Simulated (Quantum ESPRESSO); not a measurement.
# MgS (F-43m): modes at Γ and the response to a field, part 2 of 4

Aim: the zone-centre modes of MgS (F-43m).

Quantum ESPRESSO 7.5; DFT LDA, scalar-relativistic, plane waves, PseudoDojo norm-conserving pseudopotentials.

So far. Step 2 (A first look): A gap of 3.2 eV opens on this mesh, so the crystal is taken as an insulator; the start stands at -2.1 GPa. Step 4 (Self-consistent run for the response): The cell stands at -0.004 GPa, close enough for phonons.

### Step 5. Linear response at Γ

At q = 0 one unit cell holds all displacements; symmetry groups them into irreducible representations that are solved one by one. The response to a field gives ε∞ and the Born charges, which polar modes need.

File ph.in:

```
phonons
 &inputph
    prefix='x',
    outdir='./tmp',
    fildyn='g.dyn',
    tr2_ph=1.0d-18,
    epsil=.true.,
 /
0.000000000000 0.000000000000 0.000000000000
```

Launch:

```bash
$ OMP_NUM_THREADS=1 mpirun -n 4 ph.x -nk 4 -in ph.in > ph.out
```

The log of the run:

```text
[banners, grids, parts of the stress and lines that vanish by symmetry left out]
[banner, memory and clock lines left out]
Program PHONON v.7.5

     ./tmp/x.save/

     IMPORTANT: XC functional enforced from input :
     Exchange-correlation= PW
                           (   1   4   0   0   0   0   0)
     Any further DFT definition will be discarded
     Please, verify this is what you really want

     G-vector sticks info

     Reading collected, re-writing distributed wavefunctions in ./tmp/

     Number and degeneracy of irreps per q-point
       N         xq(1)         xq(2)         xq(3)   N irreps
       1   0.000000000   0.000000000   0.000000000       2
        3   3

     Calculation of q =    0.0000000   0.0000000   0.0000000

     phonons

     bravais-lattice index     =            0
     lattice parameter (alat)  =       7.4780  a.u.
     unit-cell volume          =     295.6943 (a.u.)^3
     number of atoms/cell      =            2
     number of atomic types    =            2
     kinetic-energy cut-off    =      92.0000  Ry
     charge density cut-off    =     368.0000  Ry
     convergence threshold     =      1.0E-18
     beta                      =       0.7000
     number of iterations used =            4
     Exchange-correlation= PW
                           (   1   4   0   0   0   0   0)

     celldm(1)=    7.47801  celldm(2)=    0.00000  celldm(3)=    0.00000
     celldm(4)=    0.00000  celldm(5)=    0.00000  celldm(6)=    0.00000

     crystal axes: (cart. coord. in units of alat)
               a(1) = ( -0.7071  0.0000  0.7071 )
               a(2) = (  0.0000  0.7071  0.7071 )
               a(3) = ( -0.7071  0.7071  0.0000 )

     reciprocal axes: (cart. coord. in units 2 pi/alat)
               b(1) = ( -0.7071 -0.7071  0.7071 )
               b(2) = (  0.7071  0.7071  0.7071 )
               b(3) = ( -0.7071  0.7071 -0.7071 )

     Atoms inside the unit cell:

     Cartesian axes

     site n.  atom      mass           positions (alat units)
        1  Mg     24.3050   tau(    1) = (    0.00000    0.00000    0.00000  )
        2  S      32.0600   tau(    2) = (   -1.06066    1.06066    1.06066  )

     Computing dynamical matrix for
                    q = (   0.0000000   0.0000000   0.0000000 )

     25 Sym.Ops. (with q -> -q+G )

     G cutoff =  521.2668  (  35149 G-vectors)     FFT grid: ( 45, 45, 45)
     number of k points=    29
                       cart. coord. in units 2pi/alat
        k(    1) = (   0.0000000   0.0000000   0.0000000), wk =   0.0039062
        k(    2) = (  -0.0883883   0.0883883  -0.0883883), wk =   0.0312500
        k(    3) = (  -0.1767767   0.1767767  -0.1767767), wk =   0.0312500
        [... further k-points left out ...]

     PseudoPot. # 1 for Mg read from file:
     ./pseudo/Mg.upf
     Pseudo is Norm-conserving, Zval = 10.0
     Using radial grid of 1510 points,  4 beta functions with:
                l(1) =   0
                l(2) =   0
                l(3) =   1
                l(4) =   1

     PseudoPot. # 2 for S  read from file:
     ./pseudo/S.upf
     Pseudo is Norm-conserving + core correction, Zval =  6.0
     Using radial grid of 1132 points,  6 beta functions with:
                l(1) =   0
                l(2) =   0
                l(3) =   1
                l(4) =   1
                l(5) =   2
                l(6) =   2

     Mode symmetry, T_d (-43m)  point group:

     Electric field:
     Dielectric constant
     Born effective charges as d Force / d E

     Atomic displacements:
     There are    2 irreducible representations

     Representation     1      3 modes -  To be done

     Representation     2      3 modes -  To be done

     Alpha used in Ewald sum =   2.8000

     Electric Fields Calculation

      iter #   1   av.it.:   7.1
      thresh= 1.000E-02 alpha_mix =  0.700 |ddv_scf|^2 =  1.706E-07

      iter #   2   av.it.:  12.9
      thresh= 4.130E-05 alpha_mix =  0.700 |ddv_scf|^2 =  2.281E-08

      iter #   3   av.it.:  12.6
      thresh= 1.510E-05 alpha_mix =  0.700 |ddv_scf|^2 =  1.205E-10

      iter #   4   av.it.:  12.9
      thresh= 1.098E-06 alpha_mix =  0.700 |ddv_scf|^2 =  1.169E-12

      iter #   5   av.it.:  12.4
      thresh= 1.081E-07 alpha_mix =  0.700 |ddv_scf|^2 =  2.936E-15

      iter #   6   av.it.:  12.7
      thresh= 5.418E-09 alpha_mix =  0.700 |ddv_scf|^2 =  2.409E-17

      iter #   7   av.it.:  13.6
      thresh= 4.909E-10 alpha_mix =  0.700 |ddv_scf|^2 =  1.247E-19

     End of electric fields calculation

          Dielectric constant in cartesian axis

          (       4.212890238      -0.000000000       0.000000000 )
          (      -0.000000000       4.212890238       0.000000000 )
          (      -0.000000000       0.000000000       4.212890238 )

          Effective charges (d Force / dE) in cartesian axis without acoustic sum rule applied (asr)

           atom    1  Mg    Mean Z*:        1.87394
      Ex  (        1.87394       -0.00000       -0.00000 )
      Ey  (        0.00000        1.87394        0.00000 )
      Ez  (       -0.00000       -0.00000        1.87394 )
           atom    2  S     Mean Z*:       -1.87641
      Ex  (       -1.87641       -0.00000       -0.00000 )
      Ey  (       -0.00000       -1.87641        0.00000 )
      Ez  (       -0.00000        0.00000       -1.87641 )

          Effective charges Sum: Mean:       -0.00247
             -0.00247       -0.00000       -0.00000
             -0.00000       -0.00247       -0.00000
             -0.00000        0.00000       -0.00247

          Effective charges (d Force / dE) in cartesian axis with asr applied:
           atom    1  Mg    Mean Z*:        1.87517
      E*x (        1.87517       -0.00000        0.00000 )
      E*y (        0.00000        1.87517        0.00000 )
      E*z (       -0.00000       -0.00000        1.87517 )
           atom    2  S     Mean Z*:       -1.87517
      E*x (       -1.87517        0.00000       -0.00000 )
      E*y (       -0.00000       -1.87517       -0.00000 )
      E*z (        0.00000        0.00000       -1.87517 )

     Representation #   1 modes #   1   2   3

     Self-consistent Calculation

      iter #   1   av.it.:   6.9
      thresh= 1.000E-02 alpha_mix =  0.700 |ddv_scf|^2 =  1.249E-07

      iter #   2   av.it.:  13.1
      thresh= 3.535E-05 alpha_mix =  0.700 |ddv_scf|^2 =  1.519E-08

      iter #   3   av.it.:  12.7
      thresh= 1.233E-05 alpha_mix =  0.700 |ddv_scf|^2 =  1.321E-10

      iter #   4   av.it.:  12.6
      thresh= 1.149E-06 alpha_mix =  0.700 |ddv_scf|^2 =  4.251E-13

      iter #   5   av.it.:  13.2
      thresh= 6.520E-08 alpha_mix =  0.700 |ddv_scf|^2 =  6.030E-15

      iter #   6   av.it.:  13.2
      thresh= 7.765E-09 alpha_mix =  0.700 |ddv_scf|^2 =  2.851E-17

      iter #   7   av.it.:  13.6
      thresh= 5.340E-10 alpha_mix =  0.700 |ddv_scf|^2 =  5.634E-20

     End of self-consistent calculation

     Convergence has been achieved

     Representation #   2 modes #   4   5   6

     Self-consistent Calculation

      iter #   1   av.it.:   8.9
      thresh= 1.000E-02 alpha_mix =  0.700 |ddv_scf|^2 =  1.328E-06

      iter #   2   av.it.:  13.8
      thresh= 1.152E-04 alpha_mix =  0.700 |ddv_scf|^2 =  1.092E-08

      iter #   3   av.it.:  13.8
      thresh= 1.045E-05 alpha_mix =  0.700 |ddv_scf|^2 =  1.243E-09

      iter #   4   av.it.:  13.1
      thresh= 3.526E-06 alpha_mix =  0.700 |ddv_scf|^2 =  1.901E-11

      iter #   5   av.it.:  13.5
      thresh= 4.360E-07 alpha_mix =  0.700 |ddv_scf|^2 =  1.899E-13

      iter #   6   av.it.:  13.6
      thresh= 4.358E-08 alpha_mix =  0.700 |ddv_scf|^2 =  8.563E-16

      iter #   7   av.it.:  13.6
      thresh= 2.926E-09 alpha_mix =  0.700 |ddv_scf|^2 =  2.112E-17

      iter #   8   av.it.:  13.9
      thresh= 4.595E-10 alpha_mix =  0.700 |ddv_scf|^2 =  2.041E-19

     End of self-consistent calculation

     Convergence has been achieved

     Number of q in the star =    1
     List of q in the star:
          1   0.000000000   0.000000000   0.000000000

          Dielectric constant in cartesian axis

          (       4.212890238      -0.000000000       0.000000000 )
          (      -0.000000000       4.212890238       0.000000000 )
          (      -0.000000000       0.000000000       4.212890238 )

          Effective charges (d Force / dE) in cartesian axis without acoustic sum rule applied (asr)

           atom    1  Mg    Mean Z*:        1.87394
      Ex  (        1.87394       -0.00000       -0.00000 )
      Ey  (        0.00000        1.87394        0.00000 )
      Ez  (       -0.00000       -0.00000        1.87394 )
           atom    2  S     Mean Z*:       -1.87641
      Ex  (       -1.87641       -0.00000       -0.00000 )
      Ey  (       -0.00000       -1.87641        0.00000 )
      Ez  (       -0.00000        0.00000       -1.87641 )

          Effective charges Sum: Mean:       -0.00247
             -0.00247       -0.00000       -0.00000
             -0.00000       -0.00247       -0.00000
             -0.00000        0.00000       -0.00247

          Effective charges (d Force / dE) in cartesian axis with asr applied:
           atom    1  Mg    Mean Z*:        1.87517
      E*x (        1.87517       -0.00000        0.00000 )
      E*y (        0.00000        1.87517        0.00000 )
      E*z (       -0.00000       -0.00000        1.87517 )
           atom    2  S     Mean Z*:       -1.87517
      E*x (       -1.87517        0.00000       -0.00000 )
      E*y (       -0.00000       -1.87517       -0.00000 )
      E*z (        0.00000        0.00000       -1.87517 )

     Diagonalizing the dynamical matrix

     q = (    0.000000000   0.000000000   0.000000000 )

 **************************************************************************
     freq (    1) =       0.149176 [THz] =       4.975989 [cm-1]
     freq (    2) =       0.149176 [THz] =       4.975989 [cm-1]
     freq (    3) =       0.149176 [THz] =       4.975989 [cm-1]
     freq (    4) =      10.293761 [THz] =     343.362904 [cm-1]
     freq (    5) =      10.293761 [THz] =     343.362904 [cm-1]
     freq (    6) =      10.293761 [THz] =     343.362904 [cm-1]
 **************************************************************************

     Mode symmetry, T_d (-43m)  point group:

     freq (   1-   3) =          5.0  [cm-1]   --> T_2  G_15 P_4   I+R
     freq (   4-   6) =        343.4  [cm-1]   --> T_2  G_15 P_4   I+R
```

The job ended after 1.9 min (4 MPI ranks of Intel Xeon Platinum 8375C at 2.90GHz (Ice Lake), shared host).

Read from the output:

| Item | Value |
| --- | --- |
| miss of the charge sum rule | 0.002470 e |
| largest acoustic frequency at the zone centre before the sum rule | 4.98 cm⁻¹ |
| highest optical zone-centre mode (no LO-TO term) | 343.4 cm⁻¹ |
| lowest optical zone-centre mode | 343.4 cm⁻¹ |
| mean high-frequency dielectric constant | 4.213 |
| largest Born charge in size (third of the trace) | 1.876 e |

Born charge (rows field, columns displacement), before the sum rule (e), principal values of the symmetric part by kind of site:

| atom | atoms with these values | low | middle | high | mean |
| --- | --- | --- | --- | --- | --- |
| Mg1 | 1 | 1.87 | 1.87 | 1.87 | 1.87 |
| S2 | 1 | -1.88 | -1.88 | -1.88 | -1.88 |

In full for S2:

```
-1.88  0.00  0.00
 0.00 -1.88  0.00
 0.00  0.00 -1.88
```

High-frequency dielectric tensor:

```
4.21 0.00 0.00
0.00 4.21 0.00
0.00 0.00 4.21
```

The acoustic modes at Γ come out as far as 5.0 cm⁻¹ from zero, where they should vanish, a small numerical error; the Born charges miss their sum rule by 0.0025 e, which is good.

### Step 6. Modes with the sum rule

A rigid shift of the crystal must cost nothing, but grids and finite bases break this; the acoustic sum rule is imposed before the matrix is diagonalised again. With Born charges the intensities follow, and the static dielectric tensor.

File dynmat.in:

```
 &input
    fildyn='g.dyn',
    asr='simple',
    fileig='dynmat.eig',
    lperm=.true.,
 /
```

Launch:

```bash
$ dynmat.x -in dynmat.in > dynmat.out
```

The log of the run:

```text
[banner, memory and clock lines left out]
Program DYNMAT v.7.5

     Reading Dynamical Matrix from file g.dyn
     ...Force constants read
     ...epsilon and Z* read
     A direction for q was not specified:TO-LO splitting will be absent

     Polarizability (A^3 units)
     multiply by 0.482867 for Clausius-Mossotti correction
        11.202949   -0.000000   -0.000000
        -0.000000   11.202949    0.000000
         0.000000    0.000000   11.202949

     IR activities are in (D/A)^2/amu units

# mode   [cm-1]    [THz]      IR
    1      0.00    0.0000    0.0000
    2      0.00    0.0000    0.0000
    3      0.00    0.0000    0.0000
    4    343.32   10.2923    5.8682
    5    343.32   10.2923    5.8682
    6    343.32   10.2923    5.8682

Electronic dielectric permittivity tensor (relative, adimensional)
         4.212890   -0.000000   -0.000000
        -0.000000    4.212890    0.000000
         0.000000    0.000000    4.212890

 ... with zone-center polar mode contributions
         6.636281    0.000000    0.000000
         0.000000    6.636281    0.000000
         0.000000    0.000000    6.636281
```

It took 0.59 s on 1 thread.

Read from the output:

```yaml
highest_optical_zone_centre_mode_no_lo_to_term: 343.3 cm⁻¹
lowest_optical_zone_centre_mode: 343.3 cm⁻¹
mean_static_dielectric_constant: 6.636
```

Unit eigenvectors of the mass-weighted matrix after the sum rule; no LO-TO term. Modes at Γ, with each element's share of the kinetic energy:

| mode | frequency (cm⁻¹) | symmetry | Mg % | S % |
| --- | --- | --- | --- | --- |
| 1 | 0.0 | acoustic | 43 | 57 |
| 2 | 0.0 | acoustic | 43 | 57 |
| 3 | 0.0 | acoustic | 43 | 57 |
| 4 | 343.3 | T2 | 57 | 43 |
| 5 | 343.3 | T2 | 57 | 43 |
| 6 | 343.3 | T2 | 57 | 43 |

Displacements in mode 5 (343.3 cm⁻¹), the largest set to 1:
```
Mg1  0.00  0.00  1.00
S2   0.00  0.00 -0.76
```

Degenerate modes summed, no LO-TO term. Infrared lines, with heights relative to the strongest:

| position (cm⁻¹) | lines merged | label | IR intensity, relative |
| --- | --- | --- | --- |
| 343 | 3 | T2 | 100 |

Static dielectric tensor (ions relaxed, fixed cell):

```
6.64 0.00 0.00
0.00 6.64 0.00
0.00 0.00 6.64
```

The rule moves no optical mode by more than 0.1 cm⁻¹.

### Step 7. Modes along a direction of q (1 0 0)

A longitudinal polar mode sets up a macroscopic field that stiffens it; the term hangs on the direction from which q goes to zero.

File dynmat.in:

```
 &input
    fildyn='g.dyn',
    asr='simple',
    fileig='dynmat.eig',
    q(1)=1.0,
    q(2)=0.0,
    q(3)=0.0,
 /
```

Launch:

```bash
$ dynmat.x -in dynmat.in > dynmat.out
```

The log of the run:

```text
[banner, memory and clock lines left out]
Program DYNMAT v.7.5

     Reading Dynamical Matrix from file g.dyn
     ...Force constants read
     ...epsilon and Z* read

     Polarizability (A^3 units)
     multiply by 0.482867 for Clausius-Mossotti correction
        11.202949   -0.000000   -0.000000
        -0.000000   11.202949    0.000000
         0.000000    0.000000   11.202949

     IR activities are in (D/A)^2/amu units

# mode   [cm-1]    [THz]      IR
    1     -0.00   -0.0000    0.0000
    2      0.00    0.0000    0.0000
    3      0.00    0.0000    0.0000
    4    343.32   10.2923    5.8682
    5    343.32   10.2923    5.8682
    6    430.89   12.9177    5.8682
```

It took 0.58 s on 1 thread.

This step gave:

* highest mode moved by the LO-TO term: 430.9 cm⁻¹

Zone-centre frequencies as printed; negative means imaginary. Modes:

| mode | frequency (cm⁻¹) |
| --- | --- |
| 1 | 0 |
| 2 | 0 |
| 3 | 0 |
| 4 | 343.3 |
| 5 | 343.3 |
| 6 | 430.9 |

The field moves one mode, from 343 to 431 cm⁻¹; the others stay.

### Step 8. Ground state, volume × 0.94

Bonds stiffen under compression, so frequencies follow the volume; the atoms are not relaxed anew.

File scf.in:

```
 &control
    calculation='scf',
    prefix='x',
    outdir='./tmp',
    pseudo_dir='./pseudo',
    tprnfor=.true.,
    tstress=.true.,
 /
 &system
    ibrav=0,
    nat=2,
    ntyp=2,
    ecutwfc=92.0,
    occupations='fixed',
    nbnd=10,
 /
 &electrons
    conv_thr=1.0d-12,
    mixing_beta=0.7,
    electron_maxstep=100,
 /
ATOMIC_SPECIES
 Mg     24.3050  Mg.upf
 S      32.0600  S.upf
CELL_PARAMETERS angstrom
    -2.741035967    0.000000000    2.741035967
     0.000000000    2.741035967    2.741035967
    -2.741035967    2.741035967    0.000000000
ATOMIC_POSITIONS crystal
 Mg     0.000000000   0.000000000   0.000000000
 S      0.750000000   0.750000000   0.750000000
K_POINTS automatic
 8 8 8 0 0 0
```

Launch:

```bash
$ OMP_NUM_THREADS=1 mpirun -n 4 pw.x -nk 4 -in scf.in > scf.out
```

The log of the run:

```text
[banners, grids, parts of the stress and lines that vanish by symmetry left out]
[banner, memory and clock lines left out]
Program PWSCF v.7.5

[...]
kinetic-energy cutoff     =      92.0000  Ry
     charge density cutoff     =     368.0000  Ry
     scf convergence threshold =      1.0E-12
[...]
Exchange-correlation= SLA  PW   NOGX NOGC
                           (   1   4   0   0   0   0   0)
[...]
24 Sym. Ops. (no inversion) found
[...]
number of k points=    29
[...]
End of self-consistent calculation
[...]
highest occupied, lowest unoccupied level (ev):     3.7536    7.3222
!    total energy              =    -140.88371509 Ry
[...]
convergence has been achieved in  11 iterations
[...]
atom    1 type  1   force =    -0.00000000    0.00000000   -0.00000000
     atom    2 type  2   force =    -0.00000000   -0.00000000   -0.00000000
     Total force =     0.000000     Total SCF correction =     0.000000
[...]
total   stress  (Ry/bohr**3)                   (kbar)     P=       43.04
[...]
XML data file, charge density, pseudopotentials, collected wavefunctions
```

The job ended after 6.6 s (4 MPI ranks).

This step gave:

| Quantity | Value |
| --- | --- |
| volume per atom | 20.59 Å³ |
| pressure | 4.304 GPa |
| gap on the k-mesh | 3.569 eV |

[end of part 2 of 4]

[Host names and launcher messages were left out of these logs when they were recorded.]

[Logs are printed without paths, hosts, clocks, repeated set-up lines and the standing remarks that a program may print on its own settings, such as how far it seeks lower states.]

[Hosts, paths, dates, database ids (printed as entryN), source tags and the programs' standing remarks are cut or masked in the printed files.]
